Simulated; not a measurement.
# Stack of Al2O2 under honeycomb AsN, shifted by a third of the diagonal in a perpendicular field, part 2 of 4

What dipole does a perpendicular field induce in the stack of Al2O2 under honeycomb AsN, shifted by a third of the diagonal? A positive field points along +c.

Plane-wave DFT, PBE-D3(BJ), built-in PAW (the session's first sound run).

So far. Step 2 (Relaxing the slab): The lattice constant a goes from 2.972 to 2.956 Å.

## Step 3: Single point, field 0

A sawtooth potential applies the field, turning back in the middle of the vacuum. With the dipole correction the typed value is the field outside the slab. The induced dipole is small, so the SCF threshold is tight.

The cell differs from the one that the last finished run ended in (c 47.191 → 25.526 Å).

input.yaml

```yaml
crystal:
  lattice:
    - [2.9557328725, 0.0, 0.0]
    - [-1.4778664362, 2.5597397544, 0.0]
    - [0.0, 0.0, 25.5263025769]
  atoms:
    - { symbol: O, position: [0.3333333333, 0.6666666667, 0.3525775021] }
    - { symbol: Al, position: [0.0, 0.0, 0.3786326697] }
    - { symbol: Al, position: [0.0, 0.0, 0.4812623795] }
    - { symbol: O, position: [0.3333333333, 0.6666666667, 0.5061339203] }
    - { symbol: "N", position: [0.0, 0.0, 0.6101219632] }
    - { symbol: As, position: [0.6666666667, 0.3333333333, 0.6474224979] }
kpoints:
  mp_grid: { grid: [18, 18, 1] }
  band_path:
    path: [[0, 0, 0], [0.5, 0, 0], [0.33333333, 0.33333333, 0], [0, 0, 0]]
    npoints: 16
hamiltonian:
  xc: pbe
  dispersion: d3bj
scf:
  occupations: { method: fermi_dirac, width: 0.05 }
  convergence: { dr2_threshold: 1.0e-10 }
efield:
  axis: 3
  dipole_correction: true
  ramp_position: 0.97
  ramp_width: 0.06
  amplitude: 0
output:
  dos: { projected: true, e_range: [-6, 5] }
  bader: true
  write_potential: true
  write_density: true
  volumetric_format: npy
  elf: true
```

On the command line:

```console
$ dft run input.yaml --threads 4 --pin off --max-ram 6144MiB --backend cpu --events-out ev --progress --plain --runs-dir out
```

Numbers of over 12 decimals in the logs are rounded to 6 here.

The log of the run:

```text
[...]
Crystal: 6 atoms, lattice volume = 193.130 Å³
Basis set: ecut = 420 eV, 3709 PW (Γ)
Bands: 25, of which v1, the nominal top of the filled ones, is band 19 counted from 1 (18 counted from 0)
Symmetry: 6 space group operations
[...]
k-points: 37 of 324 (time reversal used)
[...]
SCF iter   1: F=—  HF=-7453.966504 eV  |F-HF|=—  |Δ(HF+E_count)|=         —  Δρ=4.45e-3  dr2=3.88e-1  ethr=1.77e-3  p=-0.031 e·Å  D=-2.90e-2 V/Å  ΔV_dip=0.74 eV  dr2_dipole=7.66e-2  V_vac-E_F(+/−)=5.65/4.91 eV  ⟨swp⟩=9.4  Hψ=5517  notcnv=0
efield: sawtooth ramp at fractional position 0.9700 (set: `efield.ramp_position`, or a place that a band, a saddle search or an elastic batch's reference lends), width 0.0600; the density the first Hamiltonian is built on has a dipole p = -0.031 e·Å; the dipole correction subtracts the counter field D = -2.90e-2 V/Å, which shifts the + side's vacuum level by +0.74 eV against the − side's; the planar-averaged density in the ramp window peaks in size at 9.7e-6 e/Å³
[...]
SCF iter   2: F=—  HF=-7454.831408 eV  |F-HF|=—  |Δ(HF+E_count)|=   8.65e-1  Δρ=2.94e-2  dr2=4.70e1  ethr=1.02e-3  p=0.171 e·Å  D=1.60e-1 V/Å  ΔV_dip=-4.10 eV  dr2_dipole=1.78e1  V_vac-E_F(+/−)=2.43/6.52 eV  ⟨swp⟩=3.2  Hψ=1941  notcnv=0  defer=51  recentre
[...]
SCF iter  18: F=-7453.823468 eV  HF=-7453.823468 eV  |F-HF|=2.73e-12  |Δ(HF+E_count)|=  8.28e-11  Δρ=7.81e-8  dr2=1.89e-11  ethr=1.00e-12  p=0.052 e·Å  D=4.86e-2 V/Å  ΔV_dip=-1.24 eV  dr2_dipole=3.72e-13  V_vac-E_F(+/−)=3.77/5.02 eV  ⟨swp⟩=11.9  Hψ=2901  notcnv=0
SCF 1 converged in 18 iterations: F = -7453.823468 eV  dr2 = 1.89e-11
[...]
NSCF: frozen V_eff on 49 k-points
efield: sawtooth ramp at fractional position 0.9700 (kept from the solve that this one continues, or follows in the run), width 0.0600; the density the first Hamiltonian is built on has a dipole p = 0.052 e·Å; the dipole correction subtracts the counter field D = 4.86e-2 V/Å, which shifts the + side's vacuum level by -1.24 eV against the − side's; the planar-averaged density in the ramp window peaks in size at 4.0e-6 e/Å³
[...]
SCF converged after 18 iterations
Free energy (F): -7453.823468 eV
[...]
Internal energy: -7453.818496 eV  (E = F + TS)
E sigma→0 (E₀):  -7453.820982 eV
Entropy (-TS):   -0.004972 eV (-0.829 meV/atom)
Fermi energy:    0.758543 eV
Dipole field:    D = 0.048595 V/Å  (p = 0.051866 e·Å, saw-weighted, corrected)
Work function:   Φ+ = 3.7747 eV   Φ− = 5.0152 eV
Levels:          The Fermi level and band energies are counted from a zero that moves with the ramp; work functions are not
[...]
--- Band table (eV; the first three rows and the last of 37) ---
  k-point 0: bands = [... 15 lower, -2.7223, -2.7223, -2.0365, -1.0691, 1.4906, 2.7670, 4.2432, 5.0025, ... 2 higher]
  k-point 1: bands = [... 15 lower, -3.0868, -2.7958, -1.9275, -1.0337, 1.7466, 2.9140, 4.3192, 5.0420, ... 2 higher]
  k-point 2: bands = [... 15 lower, -3.7866, -2.9982, -1.7297, -0.9514, 2.2771, 3.3027, 4.3957, 4.6707, ... 2 higher]
  k-point 36: bands = [... 15 lower, -3.6533, -3.3093, -2.5153, 0.8512, 1.5428, 2.3389, 4.0512, 5.3068, ... 2 higher]
--- Bader charges: 6 sites ---
  site symbol  charge [e]  shift [e] shared [e]
     0      O     -1.7478     0.0015    -1.7497
     1     Al      1.6997     0.0015     1.6037
     2     Al      2.0884     0.0011     1.9232
     3      O     -1.7471     0.0016    -1.7537
     4      N     -1.1758     0.0100    -1.1758
     5     As      1.1524     0.0100     1.1524
  maxima off the nuclei: 1, with 0.2697 electrons
  on the straight line to a nucleus their density falls by 5.4e-4 of itself; PAW files or a low cutoff
  can make one that falls by little (a run on other files and one at a higher cutoff tell): if they did, read the shared
  charge, to which what the maxima have on the atom's side is counted
  estimated error of the sums over rays = 6.8e-4 e
```

Elapsed: 26 s, on 4 threads of Arm Neoverse V1, shared host; peak memory 0.57 GiB.

This step gave:

* energy at zero smearing: -7453.8210 eV
* work function, upper face: 3.775 eV
* work function, lower face: 5.015 eV
* dipole along the normal: 0.05187 e·Å
* step between the vacuum levels: -1.240 eV

Running mean over a fixed 2.7 Å (it still follows the layers) of the planar mean; the ramp of the sawtooth is left out. Electron's electrostatic potential energy less the Fermi level against z:

| z (Å) | electron's electrostatic potential energy less the Fermi level (eV) |
| --- | --- |
| 3.0 | 5.02 |
| 3.5 | 5.02 |
| 4.0 | 5.02 |
| 4.5 | 5.02 |
| 5.0 | 5.01 |
| 5.5 | 5.01 |
| 6.0 | 5.00 |
| 6.5 | 4.96 |
| 7.0 | 4.68 |
| 7.5 | 3.09 |
| 8.0 | -0.0376 |
| 8.5 | -2.62 |
| 9.0 | -4.57 |
| 9.5 | -5.43 |
| 10.0 | -5.18 |
| 10.5 | -3.97 |
| 11.0 | -3.29 |
| 11.5 | -4.19 |
| 12.0 | -5.33 |
| 12.5 | -5.40 |
| 13.0 | -4.43 |
| 13.5 | -2.56 |
| 14.0 | -1.06 |
| 14.5 | -1.03 |
| 15.0 | -2.63 |
| 15.5 | -4.61 |
| 16.0 | -6.53 |
| 16.5 | -6.80 |
| 17.0 | -4.77 |
| 17.5 | -1.77 |
| 18.0 | 0.322 |
| 18.5 | 2.27 |
| 19.0 | 3.40 |
| 19.5 | 3.68 |
| 20.0 | 3.75 |
| 20.5 | 3.77 |
| 21.0 | 3.77 |
| 21.5 | 3.77 |
| 22.0 | 3.77 |
| 22.5 | 3.77 |

The density of states has structure finer than the step of the table below, so its rows give means over 0.2 eV, whole bins alone (the curve runs from -6 to 1.99 eV). Peaks (eV: height): -5.72: 5.71, -5.37: 7.87, -5.20: 7.57, -4.98: 11.0, -4.87: 12.5, -4.65: 6.84, -2.06: 6.81.

Density of states against energy, zero at the Fermi level; means over each step:

```
energy (eV)  density of states (states/eV a cell)
       -5.8                                  4.27
       -5.6                                  4.29
       -5.4                                  5.99
       -5.2                                  6.70
       -5.0                                  7.31
       -4.8                                  6.58
       -4.6                                  5.10
       -4.4                                  2.84
       -4.2                                  4.07
       -4.0                                 0.841
       -3.8                                 0.390
       -3.6                                 0.336
       -3.4                                0.0135
       -3.2                                 0.937
       -3.0                                  1.54
       -2.8                                  1.06
       -2.6                                  1.23
       -2.4                                  1.46
       -2.2                                  2.35
       -2.0                                  1.63
       -1.8                                 0.474
       -1.6                                  1.31
       -1.4                                  1.45
       -1.2                                  1.31
       -1.0                                  1.39
       -0.8                                  1.84
       -0.6                                  1.02
       -0.4                                 0.632
       -0.2                                 0.416
        0.0                                 0.461
        0.2                                 0.745
        0.4                                 0.708
        0.6                                 0.787
        0.8                                  1.51
        1.0                                  1.59
        1.2                                  1.06
        1.4                                 0.963
        1.6                                  1.66
        1.8                                  2.05
```

Projected DOS per atom over height of the atomic layer and energy from the Fermi level. Layers: O Al Al O N As from below.

Ten even steps from '0' (0.00 states/eV) to '9' (2.54 states/eV), each cell a mean:
```
011011
000011
000022
000022
000011
000000
000000
022000
111100
100100
000000
000052
000021
000022
000001
000010
100110
500410
800821
911832
511732
411421
```
Columns: height of the atomic layer (Å) from 9 to 16.5 (not evenly spaced); rows upwards: energy from the Fermi level (eV) from -5.96 to 1.96.

The electronic bands at the labelled points (eV, zero at the Fermi level):

| point | band 16 | band 17 | band 18 | band 19 | band 20 | band 21 | band 22 | band 23 |
| --- | --- | --- | --- | --- | --- | --- | --- | --- |
| Γ | -3.48 | -3.48 | -2.80 | -1.83 | 0.73 | 2.01 | 3.48 | 4.24 |
| halfway | -4.81 | -4.52 | -2.08 | -1.45 | 1.19 | 3.48 | 3.92 | 4.85 |
| M | -4.87 | -4.25 | -3.19 | -0.77 | 0.01 | 1.41 | 3.73 | 4.67 |
| halfway | -4.69 | -4.16 | -3.13 | -0.46 | 0.81 | 1.67 | 3.90 | 4.72 |
| K | -4.41 | -4.07 | -3.27 | 0.09 | 0.78 | 1.58 | 3.29 | 4.55 |
| halfway | -5.15 | -4.65 | -2.03 | -1.32 | 1.92 | 3.66 | 4.12 | 4.46 |
| Γ | -3.48 | -3.48 | -2.80 | -1.83 | 0.73 | 2.01 | 3.48 | 4.24 |

Electrostatic potential energy in the ca plane at fractional y = 1.000, with atoms of Al and N within 0.2 Å of it. With pseudopotentials it is smooth inside the atoms' cores, unlike the true potential.

Ten even steps from '0' (-19 eV) to '9' (5 eV), each cell a mean:
```
99999873144157414413799930006788999999999999
99999985211368631125899973245678999999999999
99999987645688865467999998642368999999999999
99999998777889887778999998620147899999999999
99999998766789876678999998631257999999999999
99999986422578742246899986554568999999999999
99999974122157512214799950026788999999999999
99999862155147415512799920005788999999999999
```
Columns run along c (16.0 Å, from fractional 0.24 to 0.87 of the cell; values clipped at the 3rd and 97th percentile), rows up along a (3.0 Å). Atoms in or near the plane, at fractional coordinates: Al at (0.38, 0.00), Al at (0.48, 0.00), N at (0.61, 0.00).

ELF in the ca plane at fractional y = 1.000, with atoms of Al and N within 0.2 Å of it. It is the smooth field of the valence electrons, not physical close to the nuclei.

Ten even steps from '0' (0.00) to '9' (0.99), each cell a mean:
```
00000001000499940000002896475210000000000000
00000123421489841243200578774332100000000000
00001246652245422566410134554566421000000000
00001356653122213576520001234677641000000000
00001356653233323566510012344567631000000000
00000135542367632455300366764444310000000000
00000012100499940012101787675211000000000000
00000000000499940000003895165200000000000000
```
Columns run along c (16.0 Å, from fractional 0.24 to 0.87 of the cell), rows up along a (3.0 Å). Atoms in or near the plane, at fractional coordinates: Al at (0.38, 0.00), Al at (0.48, 0.00), N at (0.61, 0.00).

Valence density in the ca plane at fractional y = 1.000, with atoms of Al and N within 0.2 Å of it. It is the smooth field of the valence electrons, not physical close to the nuclei.

Values in e/Å³, 5 rows by 16 columns, each cell a mean:
```
0.0 0.0 0.1 0.1 0.3 0.2 0.1 0.1 0.3 2.3 0.5 0.1 0.0 0.0 0.0 0.0
0.0 0.0 0.2 0.3 0.2 0.2 0.4 0.2 0.1 0.5 0.5 0.1 0.0 0.0 0.0 0.0
0.0 0.0 0.3 0.4 0.1 0.1 0.5 0.2 0.0 0.2 0.5 0.2 0.0 0.0 0.0 0.0
0.0 0.0 0.2 0.2 0.2 0.2 0.3 0.1 0.1 0.8 0.5 0.1 0.0 0.0 0.0 0.0
0.0 0.0 0.1 0.1 0.3 0.2 0.1 0.1 0.5 3.0 0.6 0.1 0.0 0.0 0.0 0.0
```
Columns run along c (16.0 Å, from fractional 0.24 to 0.87 of the cell), rows up along a (3.0 Å). Atoms in or near the plane, at fractional coordinates: Al at (0.38, 0.00), Al at (0.48, 0.00), N at (0.61, 0.00).

The work function of the upper face is 3.77 eV.

## Step 4: Single point, field 0.1 V/Å

input.yaml: that of step 3 with these lines changed.

```diff
@@ -28,6 +28,4 @@
   ramp_width: 0.06
-  amplitude: 0
+  amplitude: 0.1
 output:
-  dos: { projected: true, e_range: [-6, 5] }
-  bader: true
   write_potential: true
@@ -35,2 +33 @@
   volumetric_format: npy
-  elf: true
```

The log of the run:

```text
[...]
Crystal: 6 atoms, lattice volume = 193.130 Å³
Basis set: ecut = 420 eV, 3709 PW (Γ)
Bands: 25, of which v1, the nominal top of the filled ones, is band 19 counted from 1 (18 counted from 0)
Symmetry: 6 space group operations
[...]
k-points: 37 of 324 (time reversal used)
[...]
k-point 0: bands = [... 15 lower, -2.6785, -2.6785, -2.0068, -1.0378, 1.5513, 2.7680, 4.5291, 4.9002, ... 2 higher]
  k-point 1: bands = [... 15 lower, -3.0437, -2.7521, -1.8963, -1.0026, 1.8080, 2.9148, 4.6037, 4.9737, ... 2 higher]
  k-point 2: bands = [... 15 lower, -3.7948, -2.9545, -1.6956, -0.9218, 2.3407, 3.3031, 4.5041, 4.8944, ... 2 higher]
  k-point 36: bands = [... 15 lower, -3.6087, -3.3028, -2.4638, 0.8743, 1.5937, 2.3583, 4.1062, 5.3262, ... 2 higher]
[key lines of the parts left out:]
SCF converged after 19 iterations
Free energy (F): -7453.830571 eV
Fermi energy:    0.795023 eV
Dipole field:    D = 0.084481 V/Å  (p = 0.090167 e·Å, saw-weighted, corrected)
```

The job ended after 12 s (4 threads; peak memory 0.55 GiB; 48 s of CPU time).

The dipole is 0.0902 e·Å, 0.0383 e·Å from its value without field.

## Step 5: Single point, field -0.1 V/Å

input.yaml: that of step 4 with these lines changed.

```diff
@@ -28,3 +28,3 @@
   ramp_width: 0.06
-  amplitude: 0.1
+  amplitude: -0.1
 output:
```

The log of the run:

```text
[...]
Crystal: 6 atoms, lattice volume = 193.130 Å³
Basis set: ecut = 420 eV, 3709 PW (Γ)
Bands: 25, of which v1, the nominal top of the filled ones, is band 19 counted from 1 (18 counted from 0)
Symmetry: 6 space group operations
[...]
k-points: 37 of 324 (time reversal used)
[...]
k-point 0: bands = [... 15 lower, -2.7657, -2.7657, -2.0677, -1.1006, 1.4293, 2.7630, 3.9269, 4.9807, ... 2 higher]
  k-point 1: bands = [... 15 lower, -3.1296, -2.8392, -1.9601, -1.0650, 1.6842, 2.9102, 4.0039, 5.0029, ... 2 higher]
  k-point 2: bands = [... 15 lower, -3.7801, -3.0416, -1.7653, -0.9810, 2.2118, 3.2990, 4.1785, 4.5215, ... 2 higher]
  k-point 36: bands = [... 15 lower, -3.6977, -3.3158, -2.5664, 0.8264, 1.4923, 2.3177, 3.9966, 5.2856, ... 2 higher]
[key lines of the parts left out:]
SCF converged after 21 iterations
Free energy (F): -7453.820202 eV
Fermi energy:    0.721670 eV
Dipole field:    D = 0.012586 V/Å  (p = 0.013433 e·Å, saw-weighted, corrected)
```

Elapsed: 13 s, on 4 threads; peak memory 0.55 GiB.

The dipole is 0.0134 e·Å, -0.0384 e·Å from its value without field.

## Step 6: Atoms held, field 0.2 V/Å

input.yaml: that of step 5 with these lines changed.

```diff
@@ -28,3 +28,3 @@
   ramp_width: 0.06
-  amplitude: -0.1
+  amplitude: 0.2
 output:
```

The log of the run:

```text
[...]
Crystal: 6 atoms, lattice volume = 193.130 Å³
Basis set: ecut = 420 eV, 3709 PW (Γ)
Bands: 25, of which v1, the nominal top of the filled ones, is band 19 counted from 1 (18 counted from 0)
Symmetry: 6 space group operations
[...]
k-points: 37 of 324 (time reversal used)
[...]
k-point 0: bands = [... 15 lower, -2.6342, -2.6342, -1.9786, -1.0064, 1.6117, 2.7656, 4.6939, 4.7863, ... 2 higher]
  k-point 1: bands = [... 15 lower, -3.0000, -2.7077, -1.8666, -0.9713, 1.8691, 2.9119, 4.7657, 4.8593, ... 2 higher]
  k-point 2: bands = [... 15 lower, -3.7768, -2.9101, -1.6631, -0.8920, 2.4034, 3.2994, 4.5721, 4.9814, ... 2 higher]
  k-point 36: bands = [... 15 lower, -3.5635, -3.2963, -2.4115, 0.8952, 1.6454, 2.3756, 4.1619, 5.3435, ... 2 higher]
[key lines of the parts left out:]
SCF converged after 21 iterations
Free energy (F): -7453.841496 eV
Fermi energy:    0.831259 eV
Dipole field:    D = 0.120213 V/Å  (p = 0.128303 e·Å, saw-weighted, corrected)
```

Wall time 13 s (4 threads); peak memory 0.55 GiB.

The dipole is 0.128 e·Å, 0.0764 e·Å from its value without field.

## Step 7: Atoms held, field -0.2 V/Å

input.yaml: that of step 6 with these lines changed.

```diff
@@ -28,3 +28,3 @@
   ramp_width: 0.06
-  amplitude: 0.2
+  amplitude: -0.2
 output:
```

The log of the run:

```text
[...]
Crystal: 6 atoms, lattice volume = 193.130 Å³
Basis set: ecut = 420 eV, 3709 PW (Γ)
Bands: 25, of which v1, the nominal top of the filled ones, is band 19 counted from 1 (18 counted from 0)
Symmetry: 6 space group operations
[...]
k-points: 37 of 324 (time reversal used)
[...]
k-point 0: bands = [... 15 lower, -2.8090, -2.8090, -2.1003, -1.1323, 1.3666, 2.7564, 3.5754, 4.6650, ... 2 higher]
  k-point 1: bands = [... 15 lower, -3.1725, -2.8826, -1.9943, -1.0964, 1.6201, 2.9038, 3.6530, 4.7359, ... 2 higher]
  k-point 2: bands = [... 15 lower, -3.7752, -3.0849, -1.8023, -1.0108, 2.1439, 3.2924, 3.8606, 4.4299, ... 2 higher]
  k-point 36: bands = [... 15 lower, -3.7422, -3.3222, -2.6173, 0.7998, 1.4419, 2.2949, 3.9421, 5.2627, ... 2 higher]
[key lines of the parts left out:]
SCF converged after 23 iterations
Free energy (F): -7453.820786 eV
Fermi energy:    0.684266 eV
Dipole field:    D = -0.023539 V/Å  (p = -0.025123 e·Å, saw-weighted, corrected)
```

Wall time 13 s (4 threads); peak memory 0.55 GiB; 51 s of CPU time.

The dipole is -0.0251 e·Å, -0.0770 e·Å from its value without field.

## Step 8: Atoms held, field 0.35 V/Å

input.yaml: that of step 7 with these lines changed.

```diff
@@ -28,4 +28,6 @@
   ramp_width: 0.06
-  amplitude: -0.2
+  amplitude: 0.35
 output:
+  dos: { projected: true, e_range: [-6, 5] }
+  bader: true
   write_potential: true
@@ -33 +35,2 @@
   volumetric_format: npy
+  elf: true
```

The log of the run:

```text
[...]
Crystal: 6 atoms, lattice volume = 193.130 Å³
Basis set: ecut = 420 eV, 3709 PW (Γ)
Bands: 25, of which v1, the nominal top of the filled ones, is band 19 counted from 1 (18 counted from 0)
Symmetry: 6 space group operations
[...]
k-points: 37 of 324 (time reversal used)
[...]
k-point 36: bands = [... 15 lower, -3.4939, -3.2869, -2.3307, 0.9218, 1.7251, 2.3968, 4.2476, 5.3648, ... 2 higher]
--- Bader charges: 6 sites ---
  site symbol  charge [e]  shift [e]
     0      O     -1.7539     0.0015
     1     Al      1.4021     0.0019
     2     Al      2.1083     0.0011
     3      O     -1.7458     0.0016
     4      N     -1.1791     0.0100
     5     As      1.1685     0.0100
  estimated error of the sums over rays = 5.6e-4 e
[key lines of the parts left out:]
SCF converged after 22 iterations
Free energy (F): -7453.865013 eV
Fermi energy:    0.885332 eV
Dipole field:    D = 0.173503 V/Å  (p = 0.185180 e·Å, saw-weighted, corrected)
```

Wall time 30 s (4 threads); peak memory 0.56 GiB.

The dipole is 0.185 e·Å, 0.133 e·Å from its value without field.

(Part 2 of 4 ends here.)

[Logs are printed without paths, hosts, clocks, repeated set-up lines and the standing remarks that a program may print on its own settings, such as how far it seeks lower states.]

[Hosts, paths, dates, database ids (printed as entryN), source tags and the programs' standing remarks are cut or masked in the printed files.]

[Maps of the electrostatic potential energy from the program leave out the sawtooth potential of an applied field or a dipole correction, so their vacuum need not be flat; planar profiles and work functions include it.]

[The density of states shown here was stored with 400 of the rows of the run's finer table, so its peaks can read low, often by over a quarter, or be missed, and its means over a window can be off by a tenth or more.]
